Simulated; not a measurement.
# Phonon-limited resistivity of ZrTa2 in the C11b ordering, part 2 of 5

The plan: relax ZrTa2 in the C11b ordering, check its phonons, and, if the lattice is stable, compute its Eliashberg function and ρ(T).

DFT PBEsol, scalar-relativistic, plane waves, PAW.

So far. Step 2 (Rough relaxation): The largest force is now 0.023 eV/Å and the largest stress component 0.097 GPa.

The structure was built from a prototype and need not be the compound's stable phase.

## Step 3: Relaxing cell and atoms

The structure is brought to rest under this functional.

input.yaml reads:

```yaml
crystal:
  lattice:
    - [3.3590791477, 0.0, 0.0]
    - [0.0, 3.3590791477, 0.0]
    - [1.6795395739, 1.6795395739, 5.1020700116]
  atoms:
    - { symbol: Zr, position: [0.0, 0.0, 0.0] }
    - { symbol: Ta, position: [0.6812758904, 0.6812758904, 0.6374482193] }
    - { symbol: Ta, position: [0.3187241096, 0.3187241096, 0.3625517807] }
kpoints:
  mp_grid: { grid: [10, 10, 10] }
hamiltonian:
  xc: pbesol
scf:
  occupations: { method: gaussian, width: 0.1 }
output:
  forces: true
  stress: true
  eigenvalues: true
  write_density: true
  write_potential: true
  elf: true
  volumetric_format: npy
relax:
  adjacent_minimum: "off"
  f_tol: 0.005
  max_steps: 80
  cell: { stress_tol: 0.05 }
```

Launch:

```console
$ dft run input.yaml --threads 4 --pin off --max-ram 8192MiB --backend cpu --events-out ev --progress --plain --runs-dir out
```

Numbers of over 12 decimals in the logs are rounded to 6 here.

Log:

```text
[the first part of the log is left out]
  E_paw        = -19445.477921  (= ΣΔE_a)
  E_vpaw       = -312.211804  (= ΣTr[D̂ρ^β])
  E_aug_tail   = 0.000330  (compensation charges beyond the density's cutoff)
  E_ewald      = -3720.726302
  E_core_change = 0.593013  (= ΣΔE_core)
  E_smearing   = -0.020236  (= −TS)
  E_closure    = 0.000000  (closes the sum)
  Σ components = -23741.382579   (vs F -23741.382579, Δ=0.00e0)
--- Forces (eV/Å), atoms counted from 1 ---
  atom   1  Zr    -0.00000000     0.00000000     0.00000000
  atom   2  Ta    -0.00000000    -0.00000000    -0.00022556
  atom   3  Ta     0.00000000     0.00000000     0.00022556
  max |Σ_I F_I| component: 2.37e-30 eV/Å
--- Stress (GPa, compression-positive) ---
       -0.031476      -0.000000       0.000000
       -0.000000      -0.031476       0.000000
        0.000000       0.000000      -0.020689
  P = ⅓ Tr σ = -0.0279 GPa (-0.279 kbar)
--- Band table (eV; the first three rows and the last of 102) ---
[...]
--- Relaxed structure (4 steps of the walk, 4 accepted, 1 SCFs on fresh bases) ---
[...]
cell:  # Å, volume = 57.4977 Å³
    - [3.343156, 1.325861939481135e-18, -1.6381337459613733e-11]
    - [1.3258619394761692e-18, 3.343156, -1.638133847265897e-11]
    - [1.671578, 1.671578, 5.144433]
  atoms:
    - { symbol: Zr, position: [0, 0, 0] }
    - { symbol: Ta, position: [0.680360, 0.680360, 0.639280] }
    - { symbol: Ta, position: [0.319640, 0.319640, 0.360720] }
```

The job ended after 5.8 s (4 threads of Intel Xeon Platinum 8559C (Emerald Rapids), shared host; peak memory 0.54 GiB; 21 s of CPU time).

Relaxation path:

| step | energy less that of the first step (eV) | largest force component (eV/Å) | pressure (GPa) | volume (Å³) |
| --- | --- | --- | --- | --- |
| 1 | 0.0000 | 0.1222 | 0.08 | 57.57 |
| 2 | -0.0010 | 0.1696 | -0.20 | 57.42 |
| 3 | -0.0030 | 0.0104 | 0.06 | 57.47 |
| 4 | -0.0030 | 0.0003 | -0.03 | 57.50 |
| 5 | -0.0030 | 0.0002 | -0.03 | 57.50 |

The log counts 1 steps on a newly chosen plane-wave basis, not all of them marked here; energy and pressure can jump at such steps.

| conventional cell, symmetrised | before | after | change |
| --- | --- | --- | --- |
| a (Å) | 3.359 | 3.343 | -0.5 % |
| b (Å) | 3.359 | 3.343 | -0.5 % |
| c (Å) | 10.204 | 10.289 | +0.8 % |
| volume (Å³/atom) | 19.19 | 19.17 | -0.1 % |

Final coordinates:

```
Zr Ta
1.0
     3.34316    0.00000    0.00000
     0.00000    3.34316    0.00000
     1.67158    1.67158    5.14443
Zr Ta
1 2
Direct
  0.00000 0.00000 0.00000
  0.68036 0.68036 0.63928
  0.31964 0.31964 0.36072
```

Numbers from this step:

- pressure: -0.02788 GPa
- volume per atom: 19.17 Å³

ELF in the ac plane of the conventional cell at fractional y = 0.000, with atoms of Zr and Ta within 0.2 Å of it. It is the smooth field of the valence electrons, not physical close to the nuclei.

Ten even steps from '0' (0.17) to '9' (0.76), each cell a mean:
```
58972012103897
87520144311367
00013455542100
12455544555532
01245544555421
43212455532134
67741145311587
03861024202772
67741134301587
43211355421134
11233444443211
55554322234555
44444322334444
00113445432100
76521245421256
35851034202685
14861034202773
77621255421477
11123555543211
12456544456532
01245555554321
22111355531012
99841123201699
15983001004984
```
Columns run along a (3.3 Å), rows up along c (10.3 Å), edges of the conventional cell, whose origin can differ from the input's. Atoms in or near the plane, at fractional coordinates: Zr at (0.00, 0.00), Ta at (0.00, 0.32), Ta at (0.00, 0.68).

Electrostatic potential energy in the ac plane of the conventional cell at fractional y = 0.000, with atoms of Zr and Ta within 0.2 Å of it. With pseudopotentials it is smooth inside the atoms' cores, unlike the true potential.

Values in eV, 24 rows by 14 columns, each cell a mean:
```
-56 -52 -35 -12   5  14  17  18  16  12   1 -19 -42 -54
-22 -17  -6   5  12  17  18  19  18  15  11   3 -10 -19
 10  11  13  16  18  19  19  19  19  18  17  15  13  11
 18  18  18  19  19  19  19  19  19  19  19  19  18  18
 14  15  16  18  18  19  19  19  19  19  18  17  16  14
 -9  -6   2   9  14  17  19  19  18  17  13   7  -1  -7
-46 -40 -22  -6   7  15  18  19  17  13   3 -11 -28 -42
-58 -57 -37 -15   2  13  17  19  17  10  -2 -20 -46 -58
-45 -38 -22  -6   7  15  18  19  18  13   3 -10 -27 -41
 -7  -4   2   9  14  17  19  19  19  17  13   7   0  -5
 14  15  16  17  18  18  19  19  19  18  18  17  15  14
 19  19  19  19  19  18  18  18  18  19  19  19  19  19
 18  18  19  19  19  18  18  18  18  18  19  19  19  18
  8  10  12  15  17  18  19  19  19  18  17  14  11   9
-21 -16  -6   4  12  17  19  19  18  15  10   1 -10 -18
-55 -50 -30 -11   4  14  18  19  17  11   0 -16 -38 -52
-58 -55 -35 -13   2  14  18  19  17  11  -2 -19 -43 -57
-31 -25 -12   0  10  16  18  19  18  15   7  -4 -17 -27
  2   4   9  13  16  18  19  19  19  18  16  12   7   4
 17  17  18  19  19  19  19  19  19  19  19  18  18  17
 16  17  17  18  19  19  19  19  19  19  19  18  17  16
  2   4   9  13  16  18  19  19  19  17  15  12   7   3
-39 -33 -18  -1   9  15  18  18  17  14   7  -6 -24 -36
-58 -57 -42 -17   3  13  17  18  16  11  -1 -24 -49 -58
```
Columns run along a (3.3 Å; values clipped at the 3rd and 97th percentile), rows up along c (10.3 Å), edges of the conventional cell, whose origin can differ from the input's. Atoms in or near the plane, at fractional coordinates: Zr at (0.00, 0.00), Ta at (0.00, 0.32), Ta at (0.00, 0.68).

Valence density in the ac plane of the conventional cell at fractional y = 0.000, with atoms of Zr and Ta within 0.2 Å of it. It is the smooth field of the valence electrons, not physical close to the nuclei.

Values in e/Å³, 24 rows by 14 columns, each cell a mean:
```
3.8 3.8 2.9 1.5 0.5 0.2 0.2 0.2 0.2 0.3 0.7 1.9 3.4 3.9
2.1 1.8 1.1 0.6 0.3 0.2 0.2 0.2 0.2 0.2 0.3 0.7 1.3 1.9
0.4 0.3 0.3 0.2 0.2 0.2 0.2 0.2 0.2 0.2 0.2 0.2 0.3 0.3
0.2 0.2 0.2 0.2 0.2 0.2 0.2 0.2 0.2 0.2 0.2 0.2 0.2 0.2
0.3 0.3 0.3 0.3 0.3 0.2 0.2 0.2 0.2 0.2 0.3 0.3 0.3 0.3
1.5 1.2 0.8 0.5 0.3 0.3 0.3 0.2 0.3 0.3 0.4 0.5 0.9 1.3
4.0 3.8 2.7 1.3 0.5 0.3 0.3 0.2 0.3 0.3 0.6 1.7 3.2 3.9
3.6 4.3 3.8 2.0 0.7 0.3 0.2 0.2 0.2 0.4 0.9 2.5 4.2 4.1
4.0 3.8 2.6 1.2 0.5 0.3 0.2 0.2 0.2 0.3 0.6 1.6 3.1 3.9
1.3 1.1 0.7 0.4 0.3 0.2 0.2 0.2 0.2 0.2 0.3 0.5 0.8 1.2
0.3 0.2 0.2 0.2 0.2 0.2 0.2 0.2 0.2 0.2 0.2 0.2 0.2 0.2
0.2 0.2 0.2 0.2 0.2 0.2 0.2 0.2 0.2 0.2 0.2 0.2 0.2 0.2
0.2 0.2 0.2 0.2 0.2 0.2 0.2 0.2 0.2 0.2 0.2 0.2 0.2 0.2
0.4 0.4 0.3 0.2 0.2 0.2 0.2 0.2 0.2 0.2 0.2 0.3 0.3 0.4
2.5 2.1 1.3 0.6 0.3 0.2 0.2 0.2 0.2 0.2 0.4 0.8 1.6 2.2
4.1 4.2 3.3 1.6 0.6 0.3 0.2 0.2 0.2 0.3 0.8 2.1 3.8 4.2
3.8 4.3 3.7 1.9 0.6 0.3 0.2 0.2 0.2 0.4 0.9 2.4 4.1 4.2
3.2 2.9 1.8 0.9 0.4 0.3 0.3 0.2 0.3 0.3 0.5 1.1 2.2 3.0
0.7 0.6 0.5 0.3 0.3 0.3 0.2 0.2 0.2 0.3 0.3 0.4 0.5 0.6
0.2 0.2 0.2 0.2 0.2 0.2 0.2 0.2 0.2 0.2 0.2 0.2 0.2 0.2
0.2 0.2 0.2 0.2 0.2 0.2 0.2 0.2 0.2 0.2 0.2 0.2 0.2 0.2
0.7 0.6 0.4 0.3 0.2 0.2 0.2 0.2 0.2 0.2 0.2 0.3 0.5 0.6
3.2 2.8 1.8 0.9 0.4 0.2 0.2 0.2 0.2 0.3 0.5 1.1 2.2 2.9
3.4 3.9 3.4 1.7 0.6 0.2 0.2 0.2 0.2 0.3 0.8 2.2 3.8 3.8
```
Columns run along a (3.3 Å), rows up along c (10.3 Å), edges of the conventional cell, whose origin can differ from the input's. Atoms in or near the plane, at fractional coordinates: Zr at (0.00, 0.00), Ta at (0.00, 0.32), Ta at (0.00, 0.68).

The largest force is now 2.3e-4 eV/Å and the largest stress component 0.031 GPa.

## Step 4: Tight relaxation

Phonons are second derivatives about the minimum, so the remaining forces must be small: the thresholds are tightened.

input.yaml reads:

```yaml
crystal:
  lattice:
    - [3.3431556806, 0.0, 0.0]
    - [0.0, 3.3431556806, 0.0]
    - [1.6715778403, 1.6715778403, 5.1444329151]
  atoms:
    - { symbol: Zr, position: [0.0, 0.0, 0.0] }
    - { symbol: Ta, position: [0.6803598442, 0.6803598442, 0.6392803117] }
    - { symbol: Ta, position: [0.3196401558, 0.3196401558, 0.3607196883] }
kpoints:
  mp_grid: { grid: [8, 8, 8] }
hamiltonian:
  xc: pbesol
scf:
  occupations: { method: methfessel_paxton, width: 0.2 }
output:
  forces: true
  stress: true
  eigenvalues: true
relax:
  adjacent_minimum: "off"
  f_tol: 0.001
  max_steps: 60
  cell: { stress_tol: 0.01 }
```

Log:

```text
[the first part of the log is left out]
  E_paw        = -19445.504659  (= ΣΔE_a)
  E_vpaw       = -312.246066  (= ΣTr[D̂ρ^β])
  E_aug_tail   = 0.000333  (compensation charges beyond the density's cutoff)
  E_ewald      = -3721.558733
  E_core_change = 0.593013  (= ΣΔE_core)
  E_smearing   = 0.006136  (= −TS)
  E_closure    = 0.000000  (closes the sum)
  Σ components = -23741.391062   (vs F -23741.391062, Δ=0.00e0)
--- Forces (eV/Å), atoms counted from 1 ---
  atom   1  Zr     0.00000000     0.00000000     0.00000000
[...]
0.000000       0.000869       0.000000
        0.000000       0.000000      -0.002356
  P = ⅓ Tr σ = -0.0002 GPa (-0.002 kbar)
--- Band table (eV; the first three rows and the last of 59) ---
[...]
--- Relaxed structure (5 steps of the walk, 4 accepted, 1 SCFs on fresh bases) ---
[...]
cell:  # Å, volume = 57.4482 Å³
    - [3.348310, 0, 0]
    - [0, 3.348310, 0]
    - [1.674155, 1.674155, 5.124188]
  atoms:
    - { symbol: Zr, position: [0, 0, 0] }
    - { symbol: Ta, position: [0.680574, 0.680574, 0.638851] }
    - { symbol: Ta, position: [0.319426, 0.319426, 0.361149] }
```

It took 4.3 s on 4 threads; peak memory 0.51 GiB.

Step by step:

| step | energy less that of the first step (eV) | largest force component (eV/Å) | pressure (GPa) | volume (Å³) |
| --- | --- | --- | --- | --- |
| 1 | 0.0000 | 0.0456 | -0.19 | 57.50 |
| 2 | 0.0003 | 0.0908 | 0.40 | 57.36 |
| 3 | -0.0006 | 0.0000 | -0.05 | 57.47 |
| 4 | -0.0006 | 0.0016 | 0.01 | 57.44 |
| 5 | -0.0006 | 0.0004 | 0.00 | 57.45 |
| 6 | -0.0006 | 0.0004 | 0.00 | 57.45 |

The log counts 1 steps on a newly chosen plane-wave basis, not all of them marked here; energy and pressure can jump at such steps. Relaxation step 2 was tried and not accepted.

| conventional cell, symmetrised | before | after | change |
| --- | --- | --- | --- |
| a (Å) | 3.343 | 3.348 | +0.2 % |
| b (Å) | 3.343 | 3.348 | +0.2 % |
| c (Å) | 10.289 | 10.248 | -0.4 % |
| volume (Å³/atom) | 19.17 | 19.15 | -0.1 % |

The relaxed structure:

```cif
data_structure
_symmetry_space_group_name_H-M 'P 1'
_symmetry_Int_Tables_number 1
_cell_length_a 3.3483
_cell_length_b 3.3483
_cell_length_c 5.6447
_cell_angle_alpha 72.747
_cell_angle_beta 72.747
_cell_angle_gamma 90.000
_cell_volume 57.45
loop_
_atom_site_label
_atom_site_type_symbol
_atom_site_fract_x
_atom_site_fract_y
_atom_site_fract_z
_atom_site_occupancy
Zr1 Zr 0.00000 0.00000 0.00000 1
Ta2 Ta 0.68057 0.68057 0.63885 1
Ta3 Ta 0.31943 0.31943 0.36115 1
```

This step gave:

```yaml
pressure: -2.06e-4 GPa
volume_per_atom: 19.15 Å³
```

The largest force is now 3.7e-4 eV/Å and the largest stress component 0.0024 GPa, small enough for phonons.

[end of part 2 of 5]

[Logs are printed without paths, hosts, clocks, repeated set-up lines and the standing remarks that a program may print on its own settings, such as how far it seeks lower states.]

[Hosts, paths, dates, database ids (printed as entryN), source tags and the programs' standing remarks are cut or masked in the printed files.]
